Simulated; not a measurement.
Computed results, one entry a study.

```
! title: Quasiparticle gap of BO (GaSe-type monolayer)
! method: DFT, PBE, plane waves, PAW; PAW set soft_1 (and 1 further level or step)
! program: unnamed code
! settings of one run: cutoff 420 eV, 12×12×1 k-mesh, smearing width 0.02 eV, PAW set soft 1
! cost: 3 runs, 2.6 min in all on 4 threads of Arm Neoverse V2, shared host (the runs of this entry)
! notes: Values taken over the cell’s volume include its vacuum. The program’s warnings: xc potential rough in thin density. The start is a generated structure, not a measured one. With the 12×12×1 mesh in place of the 9×9×1 mesh and all else as in the G0W0@PBE row with 143 bands, the gap differs by 7.685 − 7.758 = −0.073 eV, and that of the start by 4.792 − 4.860 = −0.068 eV; an edge lies at another k point, so this need not be the shift of one pair of states.
! PBE gap over mesh and path: 4.789 eV, from k = (0.111, 0.111, 0.000) to k = (0.500, 0.000, 0.000)
! G0W0@PBE gap over all 12 irreducible mesh points: 7.761 eV, from k = (0.111, 0.111, 0.000) to k = (0.000, 0.444, 0.000)
! GW settings: 9×9×1 mesh, 290 empty bands, screening to 90 eV, PAW set soft_1 files
! known limits: finite bands, screening cutoff and k mesh; no spin-orbit coupling in G0W0; screening cutoff under 40 eV in some runs; crude mesh
CELL_PARAMETERS angstrom
2.44223 0.00000 0.00000
-1.22111 2.11503 0.00000
0.00000 0.00000 32.90000
ATOMIC_POSITIONS crystal
B 0.33333 0.66667 0.52693
B 0.33333 0.66667 0.47307
O 0.66667 0.33333 0.54442
O 0.66667 0.33333 0.45558
```

```
! title: BO (GaSe-type monolayer): band gap by G0W0 on HSE06
! method: G0W0 on HSE06, plane waves, PAW; PAW set soft_1 (and 1 further level or step)
! program: unnamed code
! settings of one run: cutoff 420 eV, 9×9×1 k-mesh, PAW set soft 1, empty bands 134, screening cutoff 54 eV, screening contour deformation, QP bands (v2, c2)
! cost: 2 runs, 2 min in all on 4 threads of Arm Neoverse V2, shared host (the runs of this entry)
! notes: In doubt: masses and optical values from hybrid runs of this build are listed as unsure (in some of the runs), which bears on the screening that GW takes from such a start. Values taken over the cell’s volume include its vacuum. The structure was relaxed with PBE. Limits: coarse mesh for a sheet.
! HSE06 gap over mesh and listed points: 6.293 eV, from k = (0.111, 0.111, 0.000) to k = (0.500, 0.000, 0.000)
! G0W0@HSE06 gap over all 12 irreducible mesh points: 8.206 eV, from k = (0.111, 0.111, 0.000) to k = Γ
! GW settings: 9×9×1 mesh, 134 empty bands, screening to 54 eV, PAW set soft_1 files
! known limits: finite bands, screening cutoff and k mesh; no spin-orbit coupling in G0W0
CELL_PARAMETERS angstrom
2.44223 0.00000 0.00000
-1.22111 2.11503 0.00000
0.00000 0.00000 29.00000
ATOMIC_POSITIONS crystal
B 0.33333 0.66667 0.53055
B 0.33333 0.66667 0.46945
O 0.66667 0.33333 0.55040
O 0.66667 0.33333 0.44960
```

[Paths, hosts, dates, memory and timing lines, banners, echoed tables and standing remarks are left out of the program output.]

[Logs are printed without paths, hosts, clocks, repeated set-up lines and the standing remarks that a program may print on its own settings, such as how far it seeks lower states.]

[Runs of the session that timed out or met a known fault of the program may be left out.]

[Cells called generated may have been cut or substituted from an entry of the Crystallography Open Database or the Materials Project.]

[Hosts, paths, dates, database ids (printed as entryN), source tags and the programs' standing remarks are cut or masked in the printed files.]
